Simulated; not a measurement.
**Nb/2 ML Cr on Nb(001), 3 substrate layers: parallel and opposed starts**

Does Nb/2 ML Cr on Nb(001), 3 substrate layers prefer parallel or opposed moments?

Calculated with an electronic-structure code; PBE; plane-wave spin-polarised DFT, collinear, default PAW files, relaxation of atoms.

## 1. The starting structure

The cell holds 6 atoms: 4 Nb and 2 Cr. Its edges and angles: a = 3.328 Å, b = 3.328 Å, c = 21.068 Å, α = 90.0°, β = 90.0°, γ = 90.0°. pseudomorphic film on a typed substrate lattice, hard-sphere layer spacings, unrelaxed, 14 A of vacuum. Vacuum lies along c.

## 2. A first, coarse relaxation

The free atoms are relaxed at fixed cell.

File input.yaml:

```yaml
crystal:
  lattice:
    - [3.3279, 0.0, 0.0]
    - [0.0, 3.3279, 0.0]
    - [0.0, 0.0, 21.068341]
  atoms:
    - { symbol: Nb, position: [0.0, 0.0, 0.332252] }
    - { symbol: Nb, position: [0.5, 0.5, 0.411231] }
    - { symbol: Nb, position: [0.0, 0.0, 0.490209] }
    - { symbol: Cr, position: [0.5, 0.5, 0.555056], spin: 2.5 }
    - { symbol: Cr, position: [0.0, 0.0, 0.602902], spin: 2.5 }
    - { symbol: Nb, position: [0.5, 0.5, 0.667748] }
magnetization:
  spin_polarized: true
kpoints:
  mp_grid: { grid: [8, 8, 1] }
hamiltonian:
  xc: pbe
scf:
  occupations: { method: fermi_dirac, width: 0.1 }
  lower_state_search: "off"
relax:
  adjacent_minimum: "off"
  f_tol: 0.05
  max_steps: 40
```

The run is started by

```
dft run input.yaml --threads 4 --pin off --max-ram 8192MiB --backend cpu --events-out ev --progress --plain --runs-dir out
```

Numbers of over 12 decimals in the logs are rounded to 6 here.

Output:

```text
Engine: dft, aarch64-unknown-linux-gnu
Pseudopotentials: kind: paw
Pseudopotential: Nb, paw, valence charge 13, recommended cutoff 420 eV (normal), Nb.paw
Pseudopotential: Cr, paw, valence charge 14, recommended cutoff 420 eV (normal), Cr.paw
Functional definition: PBE
  parameter kappa = 0.804
  parameter beta = 0.066725
  exchange = pbe_x(kappa = kappa, mu = beta*pi^2/3)
  correlation = pbe_c(beta = beta)
Crystal: 6 atoms, lattice volume = 233.330 Å³
Basis set: ecut = 420 eV, 4583 PW (Γ), exchange–correlation on 48×48×288 points (8 copies of the dense FFT grid, shifted against one another)
Bands: 51, of which v1, the nominal top of the filled ones, is band 40 counted from 1 (39 counted from 0)
Symmetry: 8 space group operations
Space group: P4mm (ITA 99), of the structure as read, at distance tolerance 6.2e-5 Å
Magnetic group: BNS 99.163 (UNI 823), of the structure as read, at distance tolerance 6.2e-5 Å
k-points: 15 of 64
Non-local potential: Nb, projectors of the file, l = 0: 3, l = 1: 2, l = 2: 2, l = 3: 1
Non-local potential: Cr, projectors of the file, l = 0: 3, l = 1: 2, l = 2: 3, l = 3: 1
PAW form: soft (Blöchl's): semilocal exchange-correlation on the pseudo side does not see the compensation charge
PAW one-centre angular grid: Nb, 590 points (default); XC on 64 Gauss nodes
PAW one-centre angular grid: Cr, 590 points (default); XC on 64 Gauss nodes
Initial density: superposition of atomic densities (neutral atoms: chi_scale 0, normalization atom)
Starting moments: Σ|m| = 5 μB on 2 of 6 sites
Initial wavefunctions: pseudopotential atomic-orbital guess
Functional: x = pbe(κ = 0.804, μ = 0.219515), c = pbe(β = 0.066725)
SCF iter   1: F=—  HF=-24966.493653 eV  |F-HF|=—  |Δ(HF+E_count)|=         —  Δρ=7.18e-2 (↑7.18e-2 ↓3.65e-2)  dr2=7.20e1  dr2_m=3.29e0  M=2.935 μB ∫|m|=3.327 μB  β_m=0.30  ethr=3.10e-3  ⟨swp⟩=9.9  Hψ=7583  notcnv=0
preconditioner: auto → LDOS  [metal: Δε(μ)=0.034 eV  Ē_g=4.115 eV  σ=0.100 eV  W_gap=0.08  n_scr=50 (ndim 8)  ℏωp=13.8 eV  f_vac=0.485  D(μ)=6.54/eV (n_scr^D=50)]
spin=Collinear: LDOS preconditioning applied to the charge; magnetization (m = ρ↑ − ρ↓) channel mixes plain (no charge-response kernel on spin).
SCF iter   2: F=—  HF=-24960.574914 eV  |F-HF|=—  |Δ(HF+E_count)|=    5.92e0  Δρ=3.78e-2 (↑3.78e-2 ↓2.66e-2)  dr2=1.78e1  dr2_m=1.39e0  M=2.910 μB ∫|m|=3.423 μB  β_m=0.30  ethr=3.10e-3  ⟨swp⟩=4.0  Hψ=3616  notcnv=0  defer=2
SCF iter   3: F=—  HF=-24959.525874 eV  |F-HF|=—  |Δ(HF+E_count)|=    1.05e0  Δρ=2.72e-2 (↑2.72e-2 ↓1.83e-2)  dr2=1.80e1  dr2_m=8.24e-1  M=2.739 μB ∫|m|=3.309 μB  β_m=0.30  ethr=3.10e-3  ⟨swp⟩=5.2  Hψ=3836  notcnv=0  defer=2
SCF iter   4: F=—  HF=-24959.508108 eV  |F-HF|=—  |Δ(HF+E_count)|=   1.78e-2  Δρ=2.31e-2 (↑2.31e-2 ↓1.43e-2)  dr2=8.98e0  dr2_m=5.63e-1  M=2.589 μB ∫|m|=3.184 μB  β_m=0.30  ethr=3.10e-3  ⟨swp⟩=1.6  Hψ=1652  notcnv=0
SCF iter   5: F=—  HF=-24959.434179 eV  |F-HF|=—  |Δ(HF+E_count)|=   7.39e-2  Δρ=1.23e-2 (↑1.23e-2 ↓1.21e-2)  dr2=1.07e0  dr2_m=2.97e-1  M=2.511 μB ∫|m|=3.203 μB  β_m=0.30  ethr=3.10e-3  ⟨swp⟩=3.2  Hψ=1944  notcnv=0  defer=1
SCF iter   6: F=—  HF=-24959.466799 eV  |F-HF|=—  |Δ(HF+E_count)|=   3.26e-2  Δρ=1.04e-2 (↑1.04e-2 ↓1.02e-2)  dr2=6.05e-2  dr2_m=2.22e-1  M=2.380 μB ∫|m|=3.098 μB  β_m=0.30  ethr=1.34e-3  ⟨swp⟩=2.4  Hψ=1883  notcnv=0
SCF iter   7: F=—  HF=-24959.495006 eV  |F-HF|=—  |Δ(HF+E_count)|=   2.82e-2  Δρ=8.99e-3 (↑8.99e-3 ↓8.58e-3)  dr2=5.09e-3  dr2_m=1.64e-1  M=2.281 μB ∫|m|=3.007 μB  β_m=0.30  ethr=7.57e-5  ⟨swp⟩=2.1  Hψ=2032  notcnv=0
SCF iter   8: F=—  HF=-24959.515412 eV  |F-HF|=—  |Δ(HF+E_count)|=   2.04e-2  Δρ=7.52e-3 (↑7.43e-3 ↓7.52e-3)  dr2=2.58e-3  dr2_m=1.19e-1  M=2.203 μB ∫|m|=2.930 μB  β_m=0.30  ethr=6.36e-6  ⟨swp⟩=2.5  Hψ=2475  notcnv=0
[...]
SCF iter  18: F=—  HF=-24959.586906 eV  |F-HF|=—  |Δ(HF+E_count)|=   1.68e-4  Δρ=1.66e-4 (↑1.37e-4 ↓1.66e-4)  dr2=1.91e-5  dr2_m=4.71e-5  M=1.479 μB ∫|m|=1.815 μB  β_m=0.93  ethr=1.83e-7  ⟨swp⟩=3.0  Hψ=2778  notcnv=0
SCF iter  19: F=—  HF=-24959.587056 eV  |F-HF|=—  |Δ(HF+E_count)|=   1.50e-4  Δρ=8.90e-5 (↑5.65e-5 ↓8.90e-5)  dr2=4.55e-5  dr2_m=6.32e-6  M=1.461 μB ∫|m|=1.761 μB  β_m=0.85  ethr=2.39e-8  ⟨swp⟩=5.0  Hψ=5005  notcnv=0
iter 20 did not close the SCF: its close was put off for a magnetic moment that had not settled (scf_convergence_deferred on its scf_iter line)
SCF iter  20: F=-24959.587067 eV  HF=-24959.587067 eV  |F-HF|=1.61e-8  |Δ(HF+E_count)|=   1.04e-5  Δρ=3.27e-5 (↑3.27e-5 ↓2.19e-5)  dr2=1.07e-6  dr2_m=1.47e-6  M=1.455 μB ∫|m|=1.738 μB  β_m=0.92  ethr=2.39e-8  ⟨swp⟩=2.0  Hψ=5069  notcnv=0
SCF iter  21: F=-24959.587068 eV  HF=-24959.587069 eV  |F-HF|=6.12e-7  |Δ(HF+E_count)|=   1.72e-6  Δρ=1.97e-5 (↑1.82e-5 ↓1.97e-5)  dr2=1.10e-6  dr2_m=6.42e-7  M=1.453 μB ∫|m|=1.735 μB  ethr=1.33e-9  ⟨swp⟩=1.0  Hψ=4480  notcnv=0
SCF 1 converged in 21 iterations: F = -24959.587068 eV  dr2 = 1.10e-6
[...]
relax step   1: F+E_penalty+E_count = -24959.58706795 eV  Δ(F+E_penalty+E_count) = +0.000e0 eV  max|allowed force component| = 2.819e0 eV/Å  Δτ_max = 0.0000 Å  (21 SCF iters, dr2 threshold 6.25e-5 eV, accepted)
[...]
relax step   2: F+E_penalty+E_count = -24960.19015598 eV  Δ(F+E_penalty+E_count) = -6.031e-1 eV  max|allowed force component| = 1.397e0 eV/Å  Δτ_max = 0.1948 Å  (16 SCF iters, dr2 threshold 1.00e-4 eV, accepted)
[...]
relax step   4: F+E_penalty+E_count = -24960.34881641 eV  Δ(F+E_penalty+E_count) = -6.018e-2 eV  max|allowed force component| = 5.354e-1 eV/Å  Δτ_max = 0.1283 Å  (14 SCF iters, dr2 threshold 8.34e-5 eV, accepted)
[...]
relax step   6: F+E_penalty+E_count = -24960.37328478 eV  Δ(F+E_penalty+E_count) = -1.024e-3 eV  max|allowed force component| = 6.101e-2 eV/Å  Δτ_max = 0.0149 Å  (13 SCF iters, accepted)
[...]
relax step   7: F+E_penalty+E_count = -24960.37363017 eV  Δ(F+E_penalty+E_count) = -3.454e-4 eV  max|allowed force component| = 2.655e-3 eV/Å  Δτ_max = 0.0064 Å  (13 SCF iters, accepted)
SCF converged after 13 iterations
Magnetization: -0.0000 μB (40.0000 up, 40.0000 down)
Absolute magnetization: 0.0001 μB (∫|ρ↑−ρ↓|, with the PAW one-centre terms)
Spin contamination: 0.0000 ħ² per cell (⟨S²⟩ above its minimum at these occupations)
Per-site moments (μB) at R_I (Å): [(-4.19413733670662e-6, 1.129549), (4.949363195493762e-7, 1.129549), (4.2081349950254296e-7, 1.145146), (-2.1167385372756458e-5, 1.016209), (-1.6463923995649096e-5, 1.079420), (-8.147756524388198e-7, 1.016209)]
Free energy (F): -24960.373630 eV
Harris-Foulkes:  -24960.373630 eV  (|F-HF|=6.15e-10)
Internal energy: -24960.084643 eV  (E = F + TS)
E sigma→0 (E₀):  -24960.229137 eV
Entropy (-TS):   -0.288987 eV (-48.165 meV/atom)
Fermi energy:    5.459984 eV
--- Per-component energies (eV) ---
  E_band       = -1593.667192
  E_kinetic    = 2257.913026
  E_local      = -71607.168877  (includes V_loc(G=0)·N_el)
  E_nonlocal   = 640.760491
  E_hartree    = 34613.689159
  E_xc         = -976.458235
  E_vxc        = -1201.206325  (∫ρ·V_xc dr)
  E_paw        = -14684.667742  (= ΣΔE_a)
  E_vpaw       = -911.344975  (= ΣTr[D̂ρ^β])
  E_aug_tail   = 0.000783  (compensation charges beyond the density's cutoff)
  E_ewald      = 24795.846751
  E_smearing   = -0.288987  (= −TS)
  E_closure    = 0.000000  (closes the sum)
  Σ components = -24960.373630   (vs F -24960.373630, Δ=0.00e0)
--- Forces (eV/Å), atoms counted from 1 ---
  atom   1  Nb     0.00000000     0.00000000    -0.00079984
  atom   2  Nb     0.00000000     0.00000000     0.00110601
  atom   3  Nb     0.00000000     0.00000000    -0.00055733
  atom   4  Cr    -0.00000000     0.00000000    -0.00023711
  atom   5  Cr     0.00000000     0.00000000     0.00265496
  atom   6  Nb    -0.00000000     0.00000000    -0.00216737
  max |Σ_I F_I| component: 6.87e-7 eV/Å
--- Relaxed structure (7 steps of the walk, 7 accepted, 0 SCFs on fresh bases) ---
  F+E_penalty+E_count = -24960.37363017 eV   max|allowed force component| = 2.655e-3 eV/Å
  atoms:
    - { symbol: Nb, position: [0, 0.0, 0.337676] }
    - { symbol: Nb, position: [0.500000, 0.500000, 0.404140] }
    - { symbol: Nb, position: [0, 0.0, 0.482080] }
    - { symbol: Cr, position: [0.500000, 0.500000, 0.551989] }
    - { symbol: Cr, position: [0, 0.0, 0.614593] }
    - { symbol: Nb, position: [0.500000, 0.500000, 0.668920] }
```

The job ended after 74 s (4 threads of Arm Neoverse V2, shared host; peak memory 0.73 GiB).

The steps of the relaxation:

```csv
step,energy less that of the first step (eV),largest force component (eV/Å)
1,0.0000,2.8194
2,-0.6031,1.3969
3,-0.7016,0.6352
4,-0.7617,0.5354
5,-0.7852,0.0937
6,-0.7862,0.0610
7,-0.7866,0.0027
```

The run keeps the 8 symmetry operations that it works with, so distortions that break them were not tested.

The atoms that moved most (Å):

```csv
atom,dx,dy,dz,length
Cr5,0.000,0.000,0.246,0.246
Nb3,0.000,0.000,-0.171,0.171
Nb2,0.000,0.000,-0.149,0.149
Nb1,0.000,0.000,0.114,0.114
Cr4,0.000,0.000,-0.065,0.065
Nb6,0.000,0.000,0.025,0.025
```

The relaxed structure:

```cif
data_structure
_symmetry_space_group_name_H-M 'P 1'
_symmetry_Int_Tables_number 1
_cell_length_a 3.3279
_cell_length_b 3.3279
_cell_length_c 21.0683
_cell_angle_alpha 90.000
_cell_angle_beta 90.000
_cell_angle_gamma 90.000
_cell_volume 233.33
loop_
_atom_site_label
_atom_site_type_symbol
_atom_site_fract_x
_atom_site_fract_y
_atom_site_fract_z
_atom_site_occupancy
Nb1 Nb 0.00000 0.00000 0.33768 1
Nb2 Nb 0.50000 0.50000 0.40414 1
Nb3 Nb 0.00000 0.00000 0.48208 1
Cr4 Cr 0.50000 0.50000 0.55199 1
Cr5 Cr 0.00000 0.00000 0.61459 1
Nb6 Nb 0.50000 0.50000 0.66892 1
```

The relaxation ends 131 meV an atom lower, with a largest force component of 0.0027 eV/Å.

## 3. Relaxation

Starting from the last geometry, the atoms are relaxed further.

input.yaml, the sections that differ from step 2:

```yaml
crystal:
  lattice:
    - [3.3279, 0.0, 0.0]
    - [0.0, 3.3279, 0.0]
    - [0.0, 0.0, 21.068341]
  atoms:
    - { symbol: Nb, position: [0.0, 0.0, 0.33767584] }
    - { symbol: Nb, position: [0.5, 0.5, 0.40414041] }
    - { symbol: Nb, position: [0.0, 0.0, 0.48208003] }
    - { symbol: Cr, position: [0.5, 0.5, 0.551989], spin: 2.5 }
    - { symbol: Cr, position: [0.0, 0.0, 0.61459296], spin: 2.5 }
    - { symbol: Nb, position: [0.5, 0.5, 0.66891976] }
kpoints:
  mp_grid: { grid: [10, 10, 1] }
relax:
  adjacent_minimum: "off"
  f_tol: 0.01
  max_steps: 60
# magnetization, hamiltonian, scf: as in step 2
```

Output:

```text
[...]
Crystal: 6 atoms, lattice volume = 233.330 Å³
Basis set: ecut = 420 eV, 4583 PW (Γ), exchange–correlation on 48×48×288 points (8 copies of the dense FFT grid, shifted against one another)
Bands: 51, of which v1, the nominal top of the filled ones, is band 40 counted from 1 (39 counted from 0)
[... 1 set-up line left out ...]
[...]
k-points: 21 of 100
[...]
Starting moments: Σ|m| = 5 μB on 2 of 6 sites
[...]
SCF iter   1: F=—  HF=-24966.754280 eV  |F-HF|=—  |Δ(HF+E_count)|=         —  Δρ=8.91e-2 (↑8.91e-2 ↓3.02e-2)  dr2=5.06e1  dr2_m=4.33e0  M=2.293 μB ∫|m|=2.916 μB  β_m=0.30  ethr=3.10e-3  ⟨swp⟩=9.4  Hψ=10711  notcnv=0
[...]
SCF iter  26: F=-24960.382817 eV  HF=-24960.382817 eV  |F-HF|=5.31e-9  |Δ(HF+E_count)|=   7.71e-9  Δρ=9.09e-7 (↑9.09e-7 ↓8.80e-7)  dr2=1.17e-8  dr2_m=8.29e-10  M=0.000 μB ∫|m|=0.000 μB  ethr=2.47e-11  ⟨swp⟩=1.0  Hψ=6903  notcnv=0
[...]
SCF 1 converged in 26 iterations: F = -24960.382817 eV  dr2 = 1.17e-8
[...]
relax step   1: F+E_penalty+E_count = -24960.38281685 eV  Δ(F+E_penalty+E_count) = +0.000e0 eV  max|allowed force component| = 4.379e-2 eV/Å  Δτ_max = 0.0000 Å  (26 SCF iters, dr2 threshold 2.50e-6 eV, accepted)
[...]
relax step   2: F+E_penalty+E_count = -24960.38199669 eV  Δ(F+E_penalty+E_count) = +8.202e-4 eV  max|allowed force component| = 9.582e-2 eV/Å  Δτ_max = 0.0201 Å  (13 SCF iters, dr2 threshold 1.20e-7 eV, rejected (line search))
[...]
relax step   4: F+E_penalty+E_count = -24960.38307789 eV  Δ(F+E_penalty+E_count) = +5.505e-5 eV  max|allowed force component| = 3.157e-2 eV/Å  Δτ_max = 0.0060 Å  (13 SCF iters, rejected (line search))
[...]
relax step   5: F+E_penalty+E_count = -24960.38316940 eV  Δ(F+E_penalty+E_count) = -3.646e-5 eV  max|allowed force component| = 2.319e-3 eV/Å  Δτ_max = 0.0021 Å  (12 SCF iters, accepted)
SCF converged after 12 iterations
Magnetization: -0.0000 μB (40.0000 up, 40.0000 down)
Absolute magnetization: 0.0001 μB (∫|ρ↑−ρ↓|, with the PAW one-centre terms)
[...]
Per-site moments (μB) at R_I (Å): [(-1.8627898112119596e-6, 1.130330), (-5.631386636470491e-7, 1.130330), (3.8083102349704512e-6, 1.143573), (-3.062898240090163e-5, 1.019823), (3.830864782527637e-5, 1.079305), (-6.763446061826503e-6, 1.019823)]
Free energy (F): -24960.383169 eV
[...]
Internal energy: -24960.104155 eV  (E = F + TS)
E sigma→0 (E₀):  -24960.243662 eV
Entropy (-TS):   -0.279014 eV (-46.502 meV/atom)
Fermi energy:    5.462771 eV
[...]
--- Forces (eV/Å), atoms counted from 1 ---
  atom   1  Nb     0.00000000     0.00000000     0.00231852
  atom   2  Nb     0.00000000     0.00000000    -0.00165363
  atom   3  Nb    -0.00000000     0.00000000    -0.00019356
  atom   4  Cr     0.00000000     0.00000000    -0.00188132
  atom   5  Cr     0.00000000     0.00000000    -0.00056079
  atom   6  Nb     0.00000000     0.00000000     0.00196521
  max |Σ_I F_I| component: 5.57e-6 eV/Å
--- Relaxed structure (5 steps of the walk, 3 accepted, 0 SCFs on fresh bases) ---
  F+E_penalty+E_count = -24960.38316940 eV   max|allowed force component| = 2.319e-3 eV/Å
  atoms:
    - { symbol: Nb, position: [0, 0.0, 0.337379] }
    - { symbol: Nb, position: [0.500000, 0.500000, 0.404019] }
    - { symbol: Nb, position: [0, 0.0, 0.482226] }
    - { symbol: Cr, position: [0.500000, 0.500000, 0.551793] }
    - { symbol: Cr, position: [0, 0.0, 0.614843] }
    - { symbol: Nb, position: [0.500000, 0.500000, 0.669139] }
```

Run time: 78 s. Hardware: 4 threads; peak memory 0.78 GiB; 5.1 min of CPU time.

Step by step:

```csv
step,energy less that of the first step (eV),largest force component (eV/Å)
1,0.0000,0.0438
2,0.0008,0.0958
3,-0.0003,0.0155
4,-0.0003,0.0316
5,-0.0004,0.0023
```

Relaxation steps 2, 4 were tried and not accepted.

The run keeps the 8 symmetry operations that it works with, so distortions that break them were not tested.

Final coordinates:

```xyz
6
Lattice="3.3279 0.0000 0.0000 0.0000 3.3279 0.0000 0.0000 0.0000 21.0683" Properties=species:S:1:pos:R:3
Nb    0.0000    0.0000    7.1080
Nb    1.6639    1.6639    8.5120
Nb    0.0000    0.0000   10.1597
Cr    1.6639    1.6639   11.6254
Cr    0.0000    0.0000   12.9537
Nb    1.6639    1.6639   14.0977
```

First to last step the energy falls by 0.000 eV; the largest move, 0.006 Å, is that of Nb1.

## 4. Run 1 (ferro ++)

The first start has every moment pointing the same way.

input.yaml, the sections that differ from step 3:

```yaml
crystal:
  lattice:
    - [3.3279, 0.0, 0.0]
    - [0.0, 3.3279, 0.0]
    - [0.0, 0.0, 21.068341]
  atoms:
    - { symbol: Nb, position: [0.0, 0.0, 0.33737857] }
    - { symbol: Nb, position: [0.5, 0.5, 0.40401859] }
    - { symbol: Nb, position: [0.0, 0.0, 0.48222567] }
    - { symbol: Cr, position: [0.5, 0.5, 0.5517929], spin: 2.5 }
    - { symbol: Cr, position: [0.0, 0.0, 0.61484278], spin: 2.5 }
    - { symbol: Nb, position: [0.5, 0.5, 0.6691395] }
checkpoint:
  write: ground.run
  compress: false
  write_wavefunctions: false
  write_every: 100000
# magnetization, kpoints, hamiltonian, scf: as in step 3
# relax: removed
```

Output:

```text
[...]
Crystal: 6 atoms, lattice volume = 233.330 Å³
Basis set: ecut = 420 eV, 4583 PW (Γ)
Bands: 51, of which v1, the nominal top of the filled ones, is band 40 counted from 1 (39 counted from 0)
[... 1 set-up line left out ...]
[...]
k-points: 21 of 100
[...]
Starting moments: Σ|m| = 5 μB on 2 of 6 sites
[...]
SCF iter   1: F=—  HF=-24966.769316 eV  |F-HF|=—  |Δ(HF+E_count)|=         —  Δρ=8.91e-2 (↑8.91e-2 ↓3.02e-2)  dr2=5.08e1  dr2_m=4.33e0  M=2.293 μB ∫|m|=2.920 μB  β_m=0.30  ethr=3.10e-3  ⟨swp⟩=9.4  Hψ=10705  notcnv=0
[...]
SCF iter  29: F=-24960.383164 eV  HF=-24960.383164 eV  |F-HF|=2.66e-10  |Δ(HF+E_count)|=  2.62e-10  Δρ=1.64e-7 (↑1.64e-7 ↓1.44e-7)  dr2=2.35e-10  dr2_m=1.08e-11  M=-0.000 μB ∫|m|=0.000 μB  ethr=1.53e-12  ⟨swp⟩=1.0  Hψ=5538  notcnv=0
[...]
SCF 1 converged in 29 iterations: F = -24960.383164 eV  dr2 = 2.35e-10
[...]
SCF converged after 29 iterations
Magnetization: -0.0000 μB (40.0000 up, 40.0000 down)
Absolute magnetization: 0.0000 μB (∫|ρ↑−ρ↓|, with the PAW one-centre terms)
[...]
Per-site moments (μB) at R_I (Å): [(-3.322918341110282e-6, 1.130330), (9.043112238629031e-7, 1.130330), (-1.2646447548307486e-6, 1.143573), (2.782149763709109e-6, 1.019823), (-1.8427925186955905e-5, 1.079305), (2.6441595507902415e-6, 1.019823)]
Free energy (F): -24960.383164 eV
[...]
Internal energy: -24960.104149 eV  (E = F + TS)
E sigma→0 (E₀):  -24960.243657 eV
Entropy (-TS):   -0.279015 eV (-46.502 meV/atom)
Fermi energy:    5.462769 eV
[...]
```

Elapsed: 25 s, on 4 threads; peak memory 0.73 GiB; 97 s of CPU time.

The column dr2 measures how far the density is from self-consistency, as an energy; F and HF (Harris–Foulkes) agree once it is small.

The site moment vanishes on all atoms.

The run ends non-magnetic by the rule used here (no moment over 0.15 μB; the largest is 0.000).

## 5. Start 2: antiferro +−

Opposed moments come next; the k mesh has the same density, so that energies compare.

Edit input.yaml of step 4 so:

```diff
@@ -10,3 +10,3 @@
     - { symbol: Cr, position: [0.5, 0.5, 0.5517929], spin: 2.5 }
-    - { symbol: Cr, position: [0.0, 0.0, 0.61484278], spin: 2.5 }
+    - { symbol: Cr, position: [0.0, 0.0, 0.61484278], spin: -2.5 }
     - { symbol: Nb, position: [0.5, 0.5, 0.6691395] }
```

Output:

```text
[...]
Crystal: 6 atoms, lattice volume = 233.330 Å³
Basis set: ecut = 420 eV, 4583 PW (Γ)
Bands: 51, of which v1, the nominal top of the filled ones, is band 40 counted from 1 (39 counted from 0)
[... 1 set-up line left out ...]
[...]
k-points: 21 of 100
[...]
Starting moments: Σ|m| = 5 μB on 2 of 6 sites
Starting magnetic order: compensated ferrimagnet; no operation exchanges its spin sublattices
[...]
SCF iter   1: F=—  HF=-24966.963168 eV  |F-HF|=—  |Δ(HF+E_count)|=         —  Δρ=6.76e-2 (↑6.76e-2 ↓6.38e-2)  dr2=5.39e1  dr2_m=3.92e0  M=-0.032 μB ∫|m|=3.018 μB  β_m=0.30  ethr=3.10e-3  ⟨swp⟩=9.7  Hψ=10627  notcnv=0
[...]
SCF iter  31: F=-24960.383164 eV  HF=-24960.383164 eV  |F-HF|=6.91e-11  |Δ(HF+E_count)|=  8.08e-10  Δρ=1.85e-7 (↑1.82e-7 ↓1.85e-7)  dr2=1.50e-10  dr2_m=4.35e-11  M=-0.000 μB ∫|m|=0.000 μB  ethr=1.09e-12  ⟨swp⟩=1.0  Hψ=6606  notcnv=0
[...]
SCF 1 converged in 31 iterations: F = -24960.383164 eV  dr2 = 1.50e-10
[...]
SCF converged after 31 iterations
Magnetization: -0.0000 μB (40.0000 up, 40.0000 down)
Absolute magnetization: 0.0001 μB (∫|ρ↑−ρ↓|, with the PAW one-centre terms)
[...]
Per-site moments (μB) at R_I (Å): [(-1.3582634667614246e-5, 1.130330), (3.2631535896311476e-6, 1.130330), (1.7039623739891504e-6, 1.143573), (-1.6587740860321542e-5, 1.019823), (-2.199792865799108e-5, 1.079305), (5.9731526896096355e-6, 1.019823)]
Free energy (F): -24960.383164 eV
[...]
Internal energy: -24960.104149 eV  (E = F + TS)
E sigma→0 (E₀):  -24960.243657 eV
Entropy (-TS):   -0.279015 eV (-46.502 meV/atom)
Fermi energy:    5.462770 eV
[...]
```

Run time: 31 s. Hardware: 4 threads; peak memory 0.75 GiB; 2 min of CPU time.

The site moment vanishes on all atoms.

The run ends non-magnetic by the rule used here (no moment over 0.15 μB; the largest is 0.000).

## 6. What came out

- lowest state found: non-magnetic
- starts that kept a moment: 0 of 2

None of the 2 starts keeps a moment, so these runs find no magnetism at this level; orders in larger cells may still exist. The runs' energies spread over under 0.001 meV an atom.

What this leaves open: Only free energies at a smearing of 0.1 eV are compared; with states at the Fermi level the differences shift at zero width. Only the starts of this study were tried, which is no proof of the ground state: further patterns and wavevectors are not in the ranking. The program's own search for lower states was off in the run that this rests on.

[Logs and program files are shortened in this print: banners, set-up blocks, solver, clock and traceback lines can be left out without a mark of their own.]

[Logs are printed without paths, hosts, clocks, repeated set-up lines and the standing remarks that a program may print on its own settings, such as how far it seeks lower states.]

[Hosts, paths, dates, database ids (printed as entryN), source tags and the programs' standing remarks are cut or masked in the printed files.]

[Where a cell is said to come from a database of computed structures, the database is the Materials Project.]
